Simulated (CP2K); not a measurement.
Consider ammonia monohydrate at its PBE geometry (Å).

```xyz
7

N     0.6260   -0.5018   -0.5587
O    -1.0009    1.2567    1.0270
H     0.3431   -1.4787   -0.6493
H     0.6988   -0.1275   -1.5068
H     1.5696   -0.5014   -0.1685
H    -1.7522    0.7488    1.3704
H    -0.4844    0.6040    0.4859
```

Method: CP2K XAS_TDP, all-electron GAPW, PBEh(45%), aug-cc-pVTZ, TDA, GW2X-corrected core level, no relativity.

Question: Predict the bright core excitations at the O K edge.

Leading lines: O2 533.00 eV. The leading line of an atom is its first one with 35 % of the strongest within 2.5 eV of its lowest line over the strength cut. Core ionisation energies at this level: O2 535.60 eV.

The first six lines of each atom computed with a strength over 0.0015:

```
                              atom  energy (eV)  states  strength, one atom  above the computed threshold
O2 (bonded to 2 H, gives 1 H bond)       533.00       1              0.0127                              
                                         534.10       1              0.0071                              
                                         534.99       2              0.0047                              
                                         535.60       1              0.0037                              
                                         535.82       1              0.0089                           yes
                                         536.25       1              0.0109                           yes
```

Lines are vertical, at one geometry, with no vibrational structure. GW2X ionisation energies and lines can be off by 1 to 2 eV either way, and a good line position may hide errors that cancel. These values hold no scalar relativity, about 0.4 eV for O 1s. Rydberg lines, and the discretised continuum above threshold, depend on the basis and the box. This is one low-energy arrangement of the cluster, relaxed without a dispersion correction; others exist.

Measured cost: 18 s on 2 threads of Arm Neoverse V2, shared host (CP2K, core-level spectrum, PBEh(45%), all-electron, H5NO, 7 atoms, basis aug-cc-pVTZ).

[Banner, clock and machine lines of the logs are left out without a mark of their own.]

[Logs are printed without paths, hosts, clocks, repeated set-up lines and the standing remarks that a program may print on its own settings, such as how far it seeks lower states.]

[Hosts, paths, dates, database ids (printed as entryN), source tags and the programs' standing remarks are cut or masked in the printed files.]
